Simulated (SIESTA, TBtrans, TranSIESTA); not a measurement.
# Pb(111) with the stacking steps - + -: electron transport, part 2 of 4

Aim: how much does the transmission of Pb(111) with the stacking steps - + - hang on the level of theory, and what does each level cost? The current runs along the third cell vector; the first and last atoms are layers of the leads.

SIESTA 5.4.2, TranSIESTA 5.4.2 and TBtrans 5.4.2; PBE, numerical atomic orbitals (DZP), PseudoDojo norm-conserving files converted to PSML; other levels are named step by step (the session's first sound run).

So far. Step 2 (One principal layer of the lead): SIESTA lists orbital radii in bohr. The longest on the lead's atoms, 7.64 bohr, is 4.04 Å, so two such orbitals overlap up to 8.09 Å; the nearest atoms of layers two apart are 11.80 Å apart. The projectors of the pseudopotentials let the Hamiltonian reach a little farther than the overlap. Step 3 (Self-consistent junction, 0 V, case PBE, DZP): The open region is not held to a fixed charge; it ends 8.3e-4 electron under neutrality, which is small.

## 4. T(E) at 0 V, case PBE, DZP

This step: PBE, numerical atomic orbitals (DZP), PseudoDojo norm-conserving files converted to PSML; open system by non-equilibrium Green functions (TBtrans 5.4.2).

T(E) comes from the Green function of the saved Hamiltonian with both leads attached, energy by energy.

Contents of TBT.fdf:

```
TS.Voltage 0 eV
%block TBT.k
  14 0 0 0.0
  0 14 0 0.0
  0 0 1 0.0
%endblock TBT.k
%block TBT.Contour.line
  from -1.02 eV to 1.02 eV
  delta 0.04 eV
  method mid-rule
%endblock TBT.Contour.line
TBT.T.Bulk true
TBT.DOS.Gf true
TBT.T.Eig 0
TBT.Elecs.Eta 0.0001 eV
%include DEV.fdf
```

On the command line:

```bash
$ OMP_NUM_THREADS=1 mpirun -n 4 tbtrans TBT.fdf > dzp.tbt0.out
```

The log of the run:

```text
[set-up: chosen lines alone; mixer, timer, moment and ruler lines and repeats of a warning are left out throughout]
                           *  WELCOME TO TBtrans  *
reinit: Reading from file TBT.fdf
reinit: System Label: DEV
tbt: Number of transport k-points = 100
tbt: Electronic temperature (reference)             =  300.0000 K
tbt: No applied bias
tbt:           >> Electrodes <<
tbt: >> Left
tbt:   Chemical shift                               =    0.000000 eV
tbt:   Electronic temperature                       =  300.000000 K
tbt:   Electrode self-energy imaginary Eta          =  0.1000E-03 eV
tbt: >> Right
tbt:   Chemical shift                               =    0.000000 eV
tbt:   Electronic temperature                       =  300.000000 K
tbt:   Electrode self-energy imaginary Eta          =  0.1000E-03 eV
ts:              >> TBtrans contour <<
 Left principal cell is perfect!
 Right principal cell is perfect!
Region (10): [A]-device
  [ 4 -- 13 ]
  [ 1 -- 3 ]
  [ 4 -- 5 ]
  [ 14 -- 16 ]
  [ 12 -- 13 ]
Region (6): [TRI] device region
tbt: [memory] sum of electrode and sparse: 5.883 MB
tbt: Estimated file size of DEV.TBT.nc: 5.669 MB
[...]
Currents (ensure entire Fermi function window):
Left -> Right, V [V] / I [A]:  0.00000     V /  0.00000     A
Left -> Right, V [V] / P [W]:  0.00000     V /  0.00000     W
```

Elapsed: 30 s, on 4 MPI ranks of Arm Neoverse V1, shared host; peak memory 0.18 GiB.

Numbers from this step:

| Quantity | Value |
| --- | --- |
| transmission at the Fermi level | 1.049 |
| open channels of the lead | 1.229 |
| conductance | 1.057 G₀ |
| conductance per area | 7.47e14 S/m² |

One spin. Table of transmission by energy, zero at the Fermi level:

```
energy (eV)  transmission
     -1.000         0.936
     -0.920         0.923
     -0.880         0.919
     -0.800         0.913
     -0.720         0.916
     -0.640         0.958
     -0.600         0.932
     -0.520         0.981
     -0.440         0.992
     -0.360         0.984
     -0.320         0.972
     -0.240         0.973
     -0.160         1.000
     -0.120          1.01
     -0.040          1.04
      0.000          1.05
      0.040          1.08
      0.080          1.09
      0.120          1.07
      0.160          1.07
      0.240          1.08
      0.320          1.05
      0.360          1.05
      0.440          1.05
      0.520          1.06
      0.600         0.976
      0.640         0.970
      0.720         0.973
      0.800          1.08
      0.880          1.15
      0.920          1.16
      1.000          1.17
```

At the mean Fermi level; k in fractions of b1, b2. Transmission by k, the first 40 of 100 rows:

```
      k1         k2    weight        t
 -0.4286  -4.38e-18    0.0102   0.9204
 -0.3571   3.06e-17    0.0102    1.582
 -0.2857  -3.45e-18    0.0102    1.893
 -0.2143  -2.19e-18    0.0102   0.9998
 -0.1429  -1.73e-18    0.0102   0.9999
-0.07143  -8.63e-19    0.0102   0.9999
       0          0  0.005102        1
     0.5  -2.40e-18  0.005102  4.90e-6
 -0.4286    0.07143    0.0102   0.5399
 -0.3571    0.07143    0.0102   0.9597
 -0.2857    0.07143    0.0102    1.866
 -0.2143    0.07143    0.0102   0.9279
 -0.1429    0.07143    0.0102   0.9999
-0.07143    0.07143    0.0102   0.9999
       0    0.07143    0.0102   0.9999
 0.07143    0.07143    0.0102   0.9999
  0.1429    0.07143    0.0102   0.9999
  0.2143    0.07143    0.0102   0.9999
  0.2857    0.07143    0.0102   0.9279
  0.3571    0.07143    0.0102    1.866
  0.4286    0.07143    0.0102   0.9597
     0.5    0.07143    0.0102   0.5399
 -0.4286     0.1429    0.0102  7.20e-8
 -0.3571     0.1429    0.0102   0.9756
 -0.2857     0.1429    0.0102    0.974
 -0.2143     0.1429    0.0102    1.629
 -0.1429     0.1429    0.0102   0.9997
-0.07143     0.1429    0.0102   0.9999
       0     0.1429    0.0102   0.9999
 0.07143     0.1429    0.0102   0.9999
  0.1429     0.1429    0.0102   0.9999
  0.2143     0.1429    0.0102   0.9999
  0.2857     0.1429    0.0102   0.9997
  0.3571     0.1429    0.0102    1.629
  0.4286     0.1429    0.0102    0.974
     0.5     0.1429    0.0102   0.9756
 -0.4286     0.2143    0.0102    1.423
 -0.3571     0.2143    0.0102    1.423
 -0.2857     0.2143    0.0102   0.3873
 -0.2143     0.2143    0.0102   0.9998
```

Mulliken DOS an atom, one spin over height of the atomic layer and energy from the Fermi level.

Ten even steps from '0' (0.176 states/eV) to '9' (0.354 states/eV), each cell a mean:
```
8654456789
7743347657
7865568756
7765567767
6664466667
7777777899
4443344466
2244442234
3245542222
4457754444
4343343433
2232232222
1220022122
1220022112
2321123244
4442244455
5557755676
6879978787
4433334444
1122221110
0111111010
0112211001
```
Columns: height of the atomic layer (Å) from 10.2 to 36.3; rows upwards: energy from the Fermi level (eV) from -1 to 1.

One spin. Open channels of the lead against energy, zero at the Fermi level:

energy (eV), open channels of the lead and a bar from the least value:
```
   -1.000       1.05 
   -0.920       1.05 
   -0.880       1.05 
   -0.800       1.05 
   -0.720       1.14 ######
   -0.640       1.23 ###########
   -0.600       1.23 ###########
   -0.520       1.29 ###############
   -0.440       1.26 #############
   -0.360       1.26 #############
   -0.320       1.26 #############
   -0.240       1.17 #######
   -0.160       1.17 ########
   -0.120       1.23 ###########
   -0.040       1.23 ###########
    0.000       1.23 ###########
    0.040       1.29 ###############
    0.120       1.26 #############
    0.160       1.26 #############
    0.240       1.26 #############
    0.320       1.26 #############
    0.360       1.35 ###################
    0.440       1.38 #####################
    0.520       1.44 ########################
    0.600       1.38 #####################
    0.640       1.38 #####################
    0.720       1.32 #################
    0.800       1.41 ######################
    0.880       1.47 ##########################
    0.920       1.48 ###########################
    1.000       1.54 ##############################
```

One spin; device region. Table of density of states, device by energy, zero at the Fermi level; read off at these points:

```
energy (eV)  density of states, device (states/eV)
     -1.000                                   2.00
     -0.920                                   2.00
     -0.800                                   2.06
     -0.720                                   2.24
     -0.600                                   3.40
     -0.520                                   2.86
     -0.440                                   2.66
     -0.320                                   2.33
     -0.240                                   2.04
     -0.160                                   2.05
     -0.040                                   2.33
      0.000                                   2.29
      0.040                                   2.47
      0.160                                   2.88
      0.240                                   2.37
      0.320                                   2.37
      0.440                                   2.64
      0.520                                   3.57
      0.600                                   2.89
      0.720                                   3.23
      0.760                                   3.27
      0.800                                   2.73
      0.840                                   2.99
      0.920                                   2.70
      1.000                                   3.08
```

The conductance is 1.06 G0. By hand: With G0 = 2e²/h = 77.48 µS, G = 1.06 × 77.48 µS = 81.9 µS, a resistance of 12.2 kΩ a cell. Per area that is a resistance of 0.00134 Ω µm², or 0.205 fΩ m² once the contact resistance of the lead's 1.248 channels (thermal mean) is taken off.

## 5. The junction at zero bias, case functional LDA

This step: LDA, numerical atomic orbitals (DZP), PseudoDojo norm-conserving files converted to PSML; open system by non-equilibrium Green functions (TranSIESTA 5.4.2).

Changed here: functional LDA. The functional moves the levels of the channel against the Fermi level. The electrode was run again at this level first.

Contents of DEV.fdf:

```
SystemLabel DEV
NumberOfAtoms 16
NumberOfSpecies 1
%block ChemicalSpeciesLabel
  1 82 Pb
%endblock ChemicalSpeciesLabel
LatticeConstant 1.0 Ang
%block LatticeVectors
  3.556747 0.000000 0.000000
  1.778374 3.080233 0.000000
  0.000000 0.000000 46.465150
%endblock LatticeVectors
AtomicCoordinatesFormat Ang
%block AtomicCoordinatesAndAtomicSpecies
  0.000000 0.000000 1.452036 1
  1.778374 1.026744 4.356108 1
  3.556747 2.053489 7.260180 1
  0.000000 0.000000 10.164251 1
  1.778374 1.026744 13.068323 1
  3.556747 2.053489 15.972395 1
  1.778374 1.026744 18.876467 1
  3.556747 2.053489 21.780539 1
  1.778374 1.026744 24.684611 1
  3.556747 2.053489 27.588683 1
  0.000000 0.000000 30.492754 1
  1.778374 1.026744 33.396826 1
  3.556747 2.053489 36.300898 1
  0.000000 0.000000 39.204970 1
  1.778374 1.026744 42.109042 1
  3.556747 2.053489 45.013114 1
%endblock AtomicCoordinatesAndAtomicSpecies
XC.Functional LDA
XC.Authors PW92
PAO.BasisSize DZP
PAO.EnergyShift 0.01 Ry
PAO.SplitNorm 0.15
Mesh.Cutoff 250 Ry
ElectronicTemperature 300 K
Spin non-polarized
MaxSCFIterations 200
SCF.MustConverge true
SCF.DM.Tolerance 0.002
SCF.H.Tolerance 0.03 eV
TS.SCF.DM.Tolerance 0.0001
TS.SCF.H.Tolerance 2.205e-04 Ry
SCF.Mixer.Method Pulay
SCF.Mixer.Weight 0.05
SCF.Mixer.History 10
WriteMullikenPop 1
%block kgrid.MonkhorstPack
  8 0 0 0.0
  0 8 0 0.0
  0 0 2 0.0
%endblock kgrid.MonkhorstPack
%block TS.Elecs
  Left
  Right
%endblock TS.Elecs
%block TS.Elec.Left
  HS ELEC.TSHS
  DM-init bulk
  chemical-potential Left
  semi-inf-direction -A3
  electrode-position 1
  bulk true
  Eta 0.0001 eV
  Out-of-core true
  tbt.Out-of-core false
%endblock TS.Elec.Left
%block TS.Elec.Right
  HS ELEC.TSHS
  DM-init bulk
  chemical-potential Right
  semi-inf-direction +A3
  electrode-position end -1
  bulk true
  Eta 0.0001 eV
  Out-of-core true
  tbt.Out-of-core false
%endblock TS.Elec.Right
%block TS.ChemPots
  Left
  Right
%endblock TS.ChemPots
%block TS.ChemPot.Left
  mu V/2
  contour.eq
    begin
      C-Left
      T-Left
    end
%endblock TS.ChemPot.Left
%block TS.Contour.C-Left
  part circle
  from -40.0 eV + V/2 to -10 kT + V/2
  points 25
  method g-legendre
%endblock TS.Contour.C-Left
%block TS.Contour.T-Left
  part tail
  from prev to inf
  points 10
  method g-fermi
%endblock TS.Contour.T-Left
%block TS.ChemPot.Right
  mu -V/2
  contour.eq
    begin
      C-Right
      T-Right
    end
%endblock TS.ChemPot.Right
%block TS.Contour.C-Right
  part circle
  from -40.0 eV - V/2 to -10 kT - V/2
  points 25
  method g-legendre
%endblock TS.Contour.C-Right
%block TS.Contour.T-Right
  part tail
  from prev to inf
  points 10
  method g-fermi
%endblock TS.Contour.T-Right
TS.Elecs.Neglect.Principal true
TS.Contours.Eq.Pole 2.5 eV
%block TS.Contours.nEq
  neq
%endblock TS.Contours.nEq
%block TS.Contour.nEq.neq
  part line
  from -|V|/2 - 5 kT to |V|/2 + 5 kT
  delta 0.02 eV
  method mid-rule
%endblock TS.Contour.nEq.neq
Diag.ParallelOverK true
SaveElectrostaticPotential true
DM.UseSaveDM true
SolutionMethod transiesta
TS.Voltage 0 eV
TS.SCF.dQ.Converge false
TS.Contours.nEq.Eta 0.005 eV
```

On the command line:

```bash
$ OMP_NUM_THREADS=1 mpirun -n 4 siesta DEV.fdf > lda.scf0.out
```

The log of the run:

```text
[...]
initatomlists: Number of atoms, orbitals, and projectors:     16   288   288
siesta: k-grid: Number of k-points = 77
ts: Voltage                                         =    0.0000 Volts
Attempting to read DM, EDM from TSDE file... Failed...
Attempting to read DM from file... Failed...
InitMesh: MESH = 30 x 30 x 450 = 405000
[...]
iscf     Eharris(eV)        E_KS(eV)     FreeEng(eV)     dDmax    Ef(eV) dHmax(eV)
[...]
ts-scf:   14   -33855.237184   -33855.264669   -33855.264669  0.000406 -3.962727  0.008740
[...]
ts-scf:   16   -33855.262282   -33855.261235   -33855.261235  0.000096 -3.962727  0.005038
ts-q:   139.449    41.451     0.550    41.451     0.549 -0.109E-02
ts-scf:   17   -33855.261238   -33855.261233   -33855.261233  0.000015 -3.962727  0.002668
[...]
SCF Convergence by DM+H criterion
max |DM_out - DM_in|         :     0.0000149934
max |H_out - H_in|      (eV) :     0.0026681793
     Q(TS) - Q(dev)          :    -0.0010853962
SCF cycle converged after 17 iterations
Total charge                  [Q]  :    223.99891
Excess charge                [dQ]  : -1.08540E-03
siesta:         Total =  -30576.960537
siesta:         Fermi =      -3.962727
Job completed
```

Run time: 85 s. Hardware: 4 MPI ranks; peak memory 0.96 GiB.

The open region is not held to a fixed charge; it ends 0.0011 electron under neutrality, which is small.

## 6. Transmission at zero bias, case functional LDA

This step: LDA, numerical atomic orbitals (DZP), PseudoDojo norm-conserving files converted to PSML; open system by non-equilibrium Green functions (TBtrans 5.4.2).

TBT.fdf is that of step 4.

On the command line:

```bash
$ OMP_NUM_THREADS=1 mpirun -n 4 tbtrans TBT.fdf > lda.tbt0.out
```

The log of the run:

```text
[set-up: chosen lines alone; mixer, timer, moment and ruler lines and repeats of a warning are left out throughout]
                           *  WELCOME TO TBtrans  *
reinit: Reading from file TBT.fdf
reinit: System Label: DEV
tbt: Number of transport k-points = 100
tbt: Electronic temperature (reference)             =  300.0000 K
tbt: No applied bias
tbt:           >> Electrodes <<
tbt: >> Left
tbt:   Chemical shift                               =    0.000000 eV
tbt:   Electronic temperature                       =  300.000000 K
[...]
tbt:   Electronic temperature                       =  300.000000 K
tbt:   Electrode self-energy imaginary Eta          =  0.1000E-03 eV
ts:              >> TBtrans contour <<
 Left principal cell is perfect!
 Right principal cell is perfect!
Region (10): [A]-device
  [ 4 -- 13 ]
  [ 1 -- 3 ]
  [ 4 -- 5 ]
  [ 14 -- 16 ]
  [ 12 -- 13 ]
Region (6): [TRI] device region
tbt: [memory] sum of electrode and sparse: 5.883 MB
tbt: Estimated file size of DEV.TBT.nc: 5.669 MB
[...]
Currents (ensure entire Fermi function window):
Left -> Right, V [V] / I [A]:  0.00000     V /  0.00000     A
Left -> Right, V [V] / P [W]:  0.00000     V /  0.00000     W
```

Run time: 29 s. Hardware: 4 MPI ranks; peak memory 0.18 GiB.

One spin. The transmission by energy, zero at the Fermi level:

energy (eV), transmission and a bar from the least value:
```
   -1.000       0.93 ######
   -0.920       0.92 ######
   -0.800       0.91 #####
   -0.720       0.91 ####
   -0.600       0.87 
   -0.520       0.98 ############
   -0.480       0.99 #############
   -0.440       0.99 #############
   -0.320       0.96 ##########
   -0.240       0.97 ###########
   -0.160       1.00 ##############
   -0.040       1.03 #################
    0.000       1.04 ##################
    0.040       1.07 ####################
    0.160       1.08 ######################
    0.200       1.08 ######################
    0.240       1.08 ######################
    0.320       1.05 ##################
    0.440       1.04 ##################
    0.520       1.05 ##################
    0.600       0.97 ##########
    0.720       0.98 ###########
    0.800       1.04 ##################
    0.920       1.15 #############################
    1.000       1.16 ##############################
```

The conductance is 1.04 G0, 1.2 % under that of the case PBE, DZP. By hand: Mott's formula S = −(π²k²T/3e) d ln T/dE has the factor 7.33 µV/K × eV at 300 K; T(−0.05 eV) = 1.029 and T(+0.05 eV) = 1.066 give a slope of 0.345 per eV and S ≈ -2.53 µV/K, against -2.20 from the full integral. Per area that is a resistance of 0.00135 Ω µm², or 0.219 fΩ m² once the contact resistance of the lead's 1.245 channels (thermal mean) is taken off.

## 7. The junction at zero bias, case energy shift 0.02 Ry

This step: PBE, numerical atomic orbitals (DZP), PseudoDojo norm-conserving files converted to PSML; open system by non-equilibrium Green functions (TranSIESTA 5.4.2).

Changed here: energy shift 0.02 Ry. The energy shift sets how far the orbitals reach: a smaller one gives longer tails, which matter for tunnelling. The electrode was run again at this level first.

DEV.fdf: that of step 5 with these lines changed.

```diff
@@ -31,6 +31,6 @@
 %endblock AtomicCoordinatesAndAtomicSpecies
-XC.Functional LDA
-XC.Authors PW92
+XC.Functional GGA
+XC.Authors PBE
 PAO.BasisSize DZP
-PAO.EnergyShift 0.01 Ry
+PAO.EnergyShift 0.02 Ry
 PAO.SplitNorm 0.15
```

On the command line:

```bash
$ OMP_NUM_THREADS=1 mpirun -n 4 siesta DEV.fdf > short.scf0.out
```

The log of the run:

```text
[...]
initatomlists: Number of atoms, orbitals, and projectors:     16   288   288
siesta: k-grid: Number of k-points = 77
ts: Voltage                                         =    0.0000 Volts
Attempting to read DM, EDM from TSDE file... Failed...
Attempting to read DM from file... Failed...
InitMesh: MESH = 30 x 30 x 450 = 405000
[...]
iscf     Eharris(eV)        E_KS(eV)     FreeEng(eV)     dDmax    Ef(eV) dHmax(eV)
[...]
ts-scf:   11   -33893.899363   -33893.896819   -33893.896819  0.000261 -3.159375  0.007406
[...]
ts-scf:   13   -33893.899259   -33893.898187   -33893.898187  0.000057 -3.159375  0.007700
ts-q:   139.446    41.447     0.553    41.447     0.553 -0.905E-03
ts-scf:   14   -33893.902230   -33893.900129   -33893.900129  0.000072 -3.159375  0.002125
[...]
SCF Convergence by DM+H criterion
max |DM_out - DM_in|         :     0.0000718643
max |H_out - H_in|      (eV) :     0.0021245443
     Q(TS) - Q(dev)          :    -0.0009049231
SCF cycle converged after 14 iterations
Total charge                  [Q]  :    223.99910
Excess charge                [dQ]  : -9.04923E-04
siesta:         Total =  -30618.747421
siesta:         Fermi =      -3.159375
Job completed
```

Run time: 73 s. Hardware: 4 MPI ranks; peak memory 0.87 GiB.

The open region is not held to a fixed charge; it ends 9.0e-4 electron under neutrality, which is small.

(Continued in part 3 of 4.)

[Logs are printed without paths, hosts, clocks, repeated set-up lines and the standing remarks that a program may print on its own settings, such as how far it seeks lower states.]

[Hosts, paths, dates, database ids (printed as entryN), source tags and the programs' standing remarks are cut or masked in the printed files.]

[The hand estimate by Mott's formula is printed only where it lies within 25 % of the full integral.]
